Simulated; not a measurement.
**The gap of In2GaAsP2 (zincblende [001] superlattice): a ladder of methods and an error budget**

The study climbs from cheap functionals to G0W0 on In2GaAsP2 (zincblende [001] superlattice) and then asks what each convergence step is worth.

Calculated with an electronic-structure code; density functionals, hybrids, G0W0, plane waves, PAW.

Most raw output is cut from this account.

## (1) The structure

The cell holds 12 atoms: 4 In, 4 P, 2 Ga and 2 As. Its edges and angles: a = 4.105 Å, b = 4.098 Å, c = 17.447 Å, α = 90.0°, β = 90.0°, γ = 90.0°. It derives from InP. Regions: InP, 8 atoms (4 In and 4 P); GaAs, 4 atoms (2 Ga and 2 As). The structure's axis is c.

As a file:

```cif
data_structure
_symmetry_space_group_name_H-M 'P 1'
_symmetry_Int_Tables_number 1
_cell_length_a 4.1051
_cell_length_b 4.0980
_cell_length_c 17.4471
_cell_angle_alpha 90.000
_cell_angle_beta 90.000
_cell_angle_gamma 90.000
_cell_volume 293.51
loop_
_atom_site_label
_atom_site_type_symbol
_atom_site_fract_x
_atom_site_fract_y
_atom_site_fract_z
_atom_site_occupancy
In1 In 0.00000 0.00000 0.04330 1
P2 P 0.50000 0.00000 0.12856 1
In3 In 0.50000 0.50000 0.21424 1
P4 P 0.00000 0.50000 0.29953 1
In5 In 0.00000 0.00000 0.38509 1
P6 P 0.50000 0.00000 0.47039 1
In7 In 0.50000 0.50000 0.55588 1
P8 P 0.00000 0.50000 0.64184 1
Ga9 Ga 0.00000 0.00000 0.71466 1
As10 As 0.50000 0.00000 0.79362 1
Ga11 Ga 0.50000 0.50000 0.87288 1
As12 As 0.00000 0.50000 0.95114 1
```

The structure was relaxed with PBEsol. The runs that relaxed it are not among those shown.

## (2) PBEsol bands

Levels along a band path, at the cheap level, show where the edges lie and whether the meshes to come will hold them.

This step: DFT, PBEsol, plane waves, PAW; PAW set soft_1.

Contents of input.yaml:

```yaml
crystal:
  lattice:
    - [4.1050956851, 0.0, 0.0]
    - [0.0, 4.0979990123, 0.0]
    - [0.0, 0.0, 17.4471179195]
  atoms:
    - { symbol: In, position: [0.0, 0.0, 0.0432998252] }
    - { symbol: P, position: [0.5, 0.0, 0.1285604049] }
    - { symbol: In, position: [0.5, 0.5, 0.214242971] }
    - { symbol: P, position: [0.0, 0.5, 0.2995325205] }
    - { symbol: In, position: [0.0, 0.0, 0.3850873542] }
    - { symbol: P, position: [0.5, 0.0, 0.4703928328] }
    - { symbol: In, position: [0.5, 0.5, 0.5558772797] }
    - { symbol: P, position: [0.0, 0.5, 0.6418374433] }
    - { symbol: Ga, position: [0.0, 0.0, 0.7146634203] }
    - { symbol: As, position: [0.5, 0.0, 0.7936238232] }
    - { symbol: Ga, position: [0.5, 0.5, 0.8728798871] }
    - { symbol: As, position: [0.0, 0.5, 0.951137708] }
kpoints:
  mp_grid: { grid: [6, 6, 2] }
  band_path:
    path:
      - [[0.0, 0.0, 0.0], [0.5, 0.0, 0.0], [0.5, 0.5, 0.0], [0.0, 0.5, 0.0], [0.0, 0.0, 0.0], [0.0, 0.0, 0.5], [0.5, 0.0, 0.5], [0.5, 0.5, 0.5], [0.0, 0.5, 0.5], [0.0, 0.0, 0.5]]
      - [[0.5, 0.0, 0.0], [0.5, 0.0, 0.5]]
      - [[0.0, 0.5, 0.0], [0.0, 0.5, 0.5]]
      - [[0.5, 0.5, 0.0], [0.5, 0.5, 0.5]]
    npoints: 10
hamiltonian:
  xc: pbesol
  pseudopotentials: { kind: paw, paw: { folder: soft_1 }, xc_functional: pbe }
scf:
  occupations: { method: fermi_dirac, width: 0.02 }
  n_extra_bands: 8
output:
  eigenvalues: true
  write_density: true
  write_potential: true
  elf: true
  volumetric_format: npy
```

Started as:

```bash
$ dft run input.yaml --threads 3 --pin off --max-ram 92160MiB --backend cuda --events-out ev --progress --plain --runs-dir out --devices 1 --max-vram 13GiB
```

The job ended after 16 s (1 × NVIDIA H100 80GB HBM3 (shared by 6 runs) with 3 threads of AMD EPYC 7R13 (Zen 3), shared host; peak memory 1.2 GiB).

This step gave:

```yaml
filled_bands: 64
gap: 0.3629 eV
valence_top_at: Γ
conduction_bottom_at: Γ
least_direct_gap: 0.3629 eV
```

The gap is direct, at Γ.

The electronic bands at the labelled points (eV, zero at the top of the highest nominally filled band):

```tsv
point	band 61	band 62	band 63	band 64	band 65	band 66	band 67	band 68
Γ	-0.82	-0.14	-0.09	0.00	0.36	1.28	1.43	1.74
halfway	-0.84	-0.79	-0.76	-0.21	1.38	1.56	1.92	2.08
X	-1.10	-1.09	-1.08	-0.62	1.33	1.49	1.78	1.80
halfway	-1.93	-1.91	-1.81	-1.73	2.29	2.34	2.44	2.48
S	-2.54	-2.53	-2.52	-2.52	1.43	1.44	1.87	1.87
halfway	-1.94	-1.91	-1.81	-1.76	2.29	2.30	2.45	2.48
Y	-1.15	-1.11	-1.10	-1.09	1.44	1.47	1.76	1.79
halfway	-0.87	-0.86	-0.74	-0.35	1.42	1.60	1.95	2.11
Γ	-0.82	-0.14	-0.09	0.00	0.36	1.28	1.43	1.74
halfway	-0.65	-0.58	-0.16	-0.06	0.78	1.29	1.42	1.78
Z	-0.51	-0.46	-0.30	-0.13	1.11	1.35	1.50	1.58
halfway	-0.93	-0.78	-0.62	-0.25	1.42	1.67	1.85	2.22
U	-1.10	-1.09	-1.07	-0.62	1.01	1.09	2.14	2.31
halfway	-2.07	-1.97	-1.81	-1.76	2.14	2.21	2.26	2.34
R	-2.70	-2.66	-2.65	-2.65	1.80	1.86	1.96	2.00
halfway	-2.08	-2.06	-1.82	-1.78	2.15	2.15	2.30	2.32
T	-1.11	-1.11	-1.10	-1.08	1.06	1.06	2.28	2.30
halfway	-0.93	-0.75	-0.57	-0.47	1.48	1.73	1.87	2.20
Z	-0.51	-0.46	-0.30	-0.13	1.11	1.35	1.50	1.58
jump to X	-1.10	-1.09	-1.08	-0.62	1.33	1.49	1.78	1.80
halfway	-1.10	-1.09	-1.07	-0.62	1.14	1.24	1.99	2.07
U	-1.10	-1.09	-1.07	-0.62	1.01	1.09	2.14	2.31
jump to Y	-1.15	-1.11	-1.10	-1.09	1.44	1.47	1.76	1.79
halfway	-1.15	-1.11	-1.10	-1.08	1.21	1.22	2.05	2.06
T	-1.11	-1.11	-1.10	-1.08	1.06	1.06	2.28	2.30
jump to S	-2.54	-2.53	-2.52	-2.52	1.43	1.44	1.87	1.87
```

Electrostatic potential energy in the ca plane at fractional y = 0.000, with atoms of In and P and Ga and As within 0.2 Å of it. With pseudopotentials it is smooth inside the atoms' cores, unlike the true potential.

Values in eV, 6 rows by 16 columns, each cell a mean:
```
-25 -12  10  11  10 -10 -25   5  11  11   5   8   4  11  11   6
  1   0  -1  10  11   6  -1  -4   7  11   9   3  -3   4  11  10
 10 -16 -28   8  11  10   3 -34  -5  10  11   7   3   0  11  11
  9 -12 -23   9  11  10   4 -29  -2  11  11   7  -1  -1  11  11
 -7  -1   6  11  11   2  -8   3   9  11   8   1   1   7  11   9
-28 -15  10  11  10 -13 -28   4  11  11   4  11   4  11  11   5
```
Columns run along c (17.4 Å; values clipped at the 3rd and 97th percentile), rows up along a (4.1 Å). Atoms in or near the plane, at fractional coordinates: In at (0.04, 0.00), P at (0.13, 0.50), In at (0.39, 0.00), P at (0.47, 0.50), Ga at (0.71, 0.00), As at (0.79, 0.50).

ELF in the ca plane at fractional y = 0.000, with atoms of In and P and Ga and As within 0.2 Å of it. It is the smooth field of the valence electrons, not physical close to the nuclei.

Values, 6 rows by 16 columns, each cell a mean:
```
0.14 0.22 0.28 0.04 0.08 0.20 0.12 0.33 0.12 0.03 0.21 0.12 0.38 0.16 0.03 0.18
0.24 0.63 0.69 0.22 0.04 0.19 0.38 0.77 0.47 0.05 0.12 0.40 0.68 0.48 0.07 0.11
0.27 0.64 0.39 0.44 0.03 0.08 0.62 0.30 0.65 0.13 0.04 0.48 0.33 0.51 0.18 0.02
0.27 0.71 0.51 0.40 0.03 0.10 0.60 0.49 0.64 0.11 0.05 0.50 0.45 0.53 0.16 0.04
0.23 0.49 0.61 0.15 0.05 0.21 0.29 0.68 0.36 0.04 0.16 0.32 0.65 0.40 0.05 0.14
0.09 0.18 0.17 0.02 0.09 0.18 0.08 0.24 0.06 0.03 0.21 0.09 0.30 0.10 0.03 0.19
```
Columns run along c (17.4 Å), rows up along a (4.1 Å). Atoms in or near the plane, at fractional coordinates: In at (0.04, 0.00), P at (0.13, 0.50), In at (0.39, 0.00), P at (0.47, 0.50), Ga at (0.71, 0.00), As at (0.79, 0.50).

## (3) PBEsol+SOC

The many-body steps leave out spin-orbit coupling, so its effect is taken from a two-component run, with twice the bands.

This step: DFT, PBEsol with spin-orbit coupling, plane waves, PAW; PAW set soft_1.

Edit input.yaml of step 2 so:

```diff
@@ -22,18 +22,21 @@
     path:
-      - [[0.0, 0.0, 0.0], [0.5, 0.0, 0.0], [0.5, 0.5, 0.0], [0.0, 0.5, 0.0], [0.0, 0.0, 0.0], [0.0, 0.0, 0.5], [0.5, 0.0, 0.5], [0.5, 0.5, 0.5], [0.0, 0.5, 0.5], [0.0, 0.0, 0.5]]
-      - [[0.5, 0.0, 0.0], [0.5, 0.0, 0.5]]
-      - [[0.0, 0.5, 0.0], [0.0, 0.5, 0.5]]
-      - [[0.5, 0.5, 0.0], [0.5, 0.5, 0.5]]
-    npoints: 10
+      - [0.0, 0.0, 0.0]
+      - [0.5, 0.0, 0.0]
+      - [0.5, 0.5, 0.0]
+      - [0.0, 0.5, 0.0]
+      - [0.0, 0.0, 0.5]
+      - [0.5, 0.0, 0.5]
+      - [0.5, 0.5, 0.5]
+      - [0.0, 0.5, 0.5]
+    npoints: 1
 hamiltonian:
   xc: pbesol
-  pseudopotentials: { kind: paw, paw: { folder: soft_1 }, xc_functional: pbe }
+  pseudopotentials: { kind: paw_fr, paw: { folder: soft_1 }, xc_functional: pbe }
 scf:
   occupations: { method: fermi_dirac, width: 0.02 }
-  n_extra_bands: 8
+  n_extra_bands: 16
+magnetization:
+  noncollinear: true
+  spin_orbit: true
 output:
   eigenvalues: true
-  write_density: true
-  write_potential: true
-  elf: true
-  volumetric_format: npy
```

The job ended after 29 s (1 × NVIDIA H100 80GB HBM3 (shared by 6 runs) with 3 threads; peak memory 1.3 GiB).

This step gave:

* gap: 0.3252 eV
* valence top at: Γ
* conduction bottom at: Γ
* least direct gap: 0.3252 eV

The gap stands −0.04 eV against PBEsol.

## (4) HSE06

The screened hybrid is the usual rung above semilocal functionals: a quarter of exact exchange, cut off beyond a few ångström.

This step: DFT, HSE06, plane waves, PAW; PAW set soft_1.

Edit input.yaml of step 3 so:

```diff
@@ -19,3 +19,3 @@
 kpoints:
-  mp_grid: { grid: [6, 6, 2] }
+  mp_grid: { grid: [4, 4, 2] }
   band_path:
@@ -32,11 +32,12 @@
 hamiltonian:
-  xc: pbesol
-  pseudopotentials: { kind: paw_fr, paw: { folder: soft_1 }, xc_functional: pbe }
+  xc: hse06
+  pseudopotentials: { kind: paw, paw: { folder: soft_1 } }
 scf:
-  occupations: { method: fermi_dirac, width: 0.02 }
-  n_extra_bands: 16
-magnetization:
-  noncollinear: true
-  spin_orbit: true
+  occupations: { method: fixed }
+  n_extra_bands: 8
 output:
   eigenvalues: true
+  write_density: true
+  write_potential: true
+  elf: true
+  volumetric_format: npy
```

The job ended after 83 s (1 × NVIDIA H100 80GB HBM3 (shared by 6 runs) with 3 threads; peak memory 2 GiB).

Numbers from this step:

* gap: 1.251 eV
* valence top at: Γ
* conduction bottom at: Γ
* least direct gap: 1.251 eV

The gap stands +0.89 eV against PBEsol.

## (5) G0W0, 4×4×2 mesh, 309 empty bands, screening to 60 eV, PAW set soft_1 files

G0W0 replaces the xc potential by the self-energy, built once from these orbitals. Only a window of levels is corrected, while the sums run over the empty bands that the input names. This step takes PAW set soft_1 files.

This step: G0W0 on PBEsol, plane waves, PAW; PAW set soft_1.

Edit input.yaml of step 4 so:

```diff
@@ -20,24 +20,12 @@
   mp_grid: { grid: [4, 4, 2] }
-  band_path:
-    path:
-      - [0.0, 0.0, 0.0]
-      - [0.5, 0.0, 0.0]
-      - [0.5, 0.5, 0.0]
-      - [0.0, 0.5, 0.0]
-      - [0.0, 0.0, 0.5]
-      - [0.5, 0.0, 0.5]
-      - [0.5, 0.5, 0.5]
-      - [0.0, 0.5, 0.5]
-    npoints: 1
 hamiltonian:
-  xc: hse06
-  pseudopotentials: { kind: paw, paw: { folder: soft_1 } }
+  xc: pbesol
+  pseudopotentials: { kind: paw, paw: { folder: soft_1 }, xc_functional: pbe }
 scf:
   occupations: { method: fixed }
-  n_extra_bands: 8
-output:
-  eigenvalues: true
-  write_density: true
-  write_potential: true
-  elf: true
-  volumetric_format: npy
+gw:
+  n_empty_bands: 309
+  ecut_chi: 60
+  qp_bands: [v4, c4]
+  qp_kpoints: band_edges
+  screening: { model: contour_deformation }
```

The job ended after 62 s (1 × NVIDIA H100 80GB HBM3 (shared by 6 runs) with 3 threads; peak memory 2.2 GiB; 1.7 min of CPU time).

This step gave:

```yaml
bands_summed: 373
rpa_eps_infinity_on_this_mesh_eigenvalues: 38.88, 55.13, 86.88
plane_waves_in_the_screening_matrix: 327
g0w0_gap_on_the_mesh: 0.9708 eV
k_of_the_valence_top: 0, 0, 0
k_of_the_conduction_bottom: 0, 0, 0
starting_gap_on_the_mesh: 0.3548 eV
least_direct_g0w0_gap_on_the_computed_points: 0.9708 eV
```

The gap on the mesh goes from 0.35 eV to 0.97 eV, a correction of +0.62 eV. Between the two edge states, bare exchange in place of the xc potential would open the gap by 5.24 eV, and correlation takes back 4.63 eV.

## (6) G0W0, 4×4×2 mesh, 1224 empty bands, screening to 150 eV, PAW set soft_1 files

Bands and screening cutoff are moved together, since each hides the error of the other.

Edit input.yaml of step 5 so:

```diff
@@ -26,4 +26,4 @@
 gw:
-  n_empty_bands: 309
-  ecut_chi: 60
+  n_empty_bands: 1224
+  ecut_chi: 150.0
   qp_bands: [v4, c4]
```

Wall time 4.1 min (1 × NVIDIA H100 80GB HBM3 (shared by 6 runs) with 3 threads); peak memory 7.9 GiB; 7.7 min of CPU time.

Numbers from this step:

| Property | Result |
| --- | --- |
| bands summed | 1288 |
| RPA ε∞ on this mesh (eigenvalues) | 38.84, 55.09, 86.84 |
| plane waves in the screening matrix | 1195 |
| q-points in the mesh | 32 |
| G0W0 gap on the mesh | 0.9517 eV |
| k of the valence top | 0, 0, 0 |
| k of the conduction bottom | 0, 0, 0 |
| starting gap on the mesh | 0.3548 eV |
| Z at the valence top | 0.7364 |
| Z at the conduction bottom | 0.7543 |
| least direct G0W0 gap on the computed points | 0.9517 eV |

Against the run with 4×4×2 mesh, 309 empty bands, screening to 60 eV, PAW set soft_1 files, the gap moves by −0.019 eV.

Limits: finite bands, cutoff and mesh; mesh may overstate the screening; no spin-orbit coupling; coarse k mesh. v1 is the top filled band, c1 the lowest empty one. Levels before and after the correction, in eV, zero at the valence-band top of each column:

```tsv
	conduction bottom	valence top
Kohn-Sham	0.35	0.00
G0W0	0.95	0.00
```

```tsv
	level	occupation	energy (eV)
Kohn-Sham	Γ v4	2	-0.821
Kohn-Sham	Γ v3	2	-0.153
Kohn-Sham	Γ v2	2	-0.095
Kohn-Sham	Γ v1	2	0.000
Kohn-Sham	Γ c1	0	0.355
Kohn-Sham	Γ c2	0	1.270
Kohn-Sham	Γ c3	0	1.424
Kohn-Sham	Γ c4	0	1.726
G0W0	Γ v4	2	-0.836
G0W0	Γ v3	2	-0.117
G0W0	Γ v2	2	-0.098
G0W0	Γ v1	2	0.000
G0W0	Γ c1	0	0.952
G0W0	Γ c2	0	1.758
G0W0	Γ c3	0	1.940
G0W0	Γ c4	0	2.208
```

The parts of the quasiparticle energy at the two band edges (eV; QP = start + Σx + Σc − Vxc):

```tsv
run	edge	start	Σx	Σc	Vxc	Z	QP
373 bands	valence top	7.24	-16.65	1.48	-15.11	0.74	7.18
373 bands	conduction bottom	7.60	-11.03	-3.14	-14.73	0.76	8.15
1288 bands	valence top	7.24	-16.65	1.09	-15.11	0.74	6.79
1288 bands	conduction bottom	7.60	-11.03	-3.55	-14.73	0.75	7.74
```

## (7) The ladder

Times are wall times on 1 × NVIDIA H100 80GB HBM3 (shared by 6 runs) with 3 threads of AMD EPYC 7R13 (Zen 3), shared host, good to a factor of about two. G0W0 rows are gaps on the mesh, lowered by the amount that the mesh misses the start's edges, a rough step that assumes the same correction there.

```tsv
level	gap (eV)	least direct gap (eV)	time
PBEsol	0.36	0.36	16 s
PBEsol+SOC	0.33	0.33	29 s
HSE06	1.25	1.25	83 s
G0W0@PBEsol (309 empty bands)	0.97	-	62 s
G0W0@PBEsol (1224 empty bands)	0.95	-	4.1 min
```

## (8) Adding up the best estimate

```tsv
term	eV	running total (eV)
G0W0 on the mesh, top rung	0.952	0.952
to the limit, by a line in one over the bands through the two top rungs	−0.008	0.944
spin-orbit change, from PBEsol	−0.038	0.906
```

## (9) What came out

| Property | Result |
| --- | --- |
| PBEsol gap | 0.36 eV, direct |
| HSE06 | 1.25 eV |
| G0W0, top rung on the mesh | 0.95 eV |
| best estimate, G0W0@PBEsol with spin-orbit change | 0.91 eV |
| GW settings of the top rung | 4×4×2 mesh, 1224 empty bands, screening to 150 eV, PAW set soft_1 files |
| known limits | one-shot GW, static lattice; one k mesh, untested; mesh may overstate the screening; coarse k mesh |

The best estimate for G0W0@PBEsol is 0.91 eV, direct on the mesh, against 0.33 eV at the start (both with spin-orbit coupling). The limit rests on the two highest rungs, unchecked by another pair. Among the functionals HSE06 comes nearest: +0.31 eV from the estimate without its spin-orbit term (0.94 eV). All runs took 7.3 min, 71 % of it in G0W0. The 4×4×2 mesh is coarse for this cell (its supercell is 16 Å along the shortest edge). The RPA ε∞ on it, from the PBEsol start, is 38.84, 55.09 and 86.84; such meshes misread the long-range screening, most where the gap is narrow. The RPA ε∞ on this mesh reaches over 25; with a narrow direct gap a coarse mesh can overstate it, and the correction is then too small.

[Paths, hosts, dates, memory and timing lines, banners, echoed tables and standing remarks are left out of the program output.]

[Logs are printed without paths, hosts, clocks, repeated set-up lines and the standing remarks that a program may print on its own settings, such as how far it seeks lower states.]

[Runs of the session that timed out or met a known fault of the program may be left out.]

[Cells called generated may have been cut or substituted from an entry of the Crystallography Open Database or the Materials Project.]

[Hosts, paths, dates, database ids (printed as entryN), source tags and the programs' standing remarks are cut or masked in the printed files.]
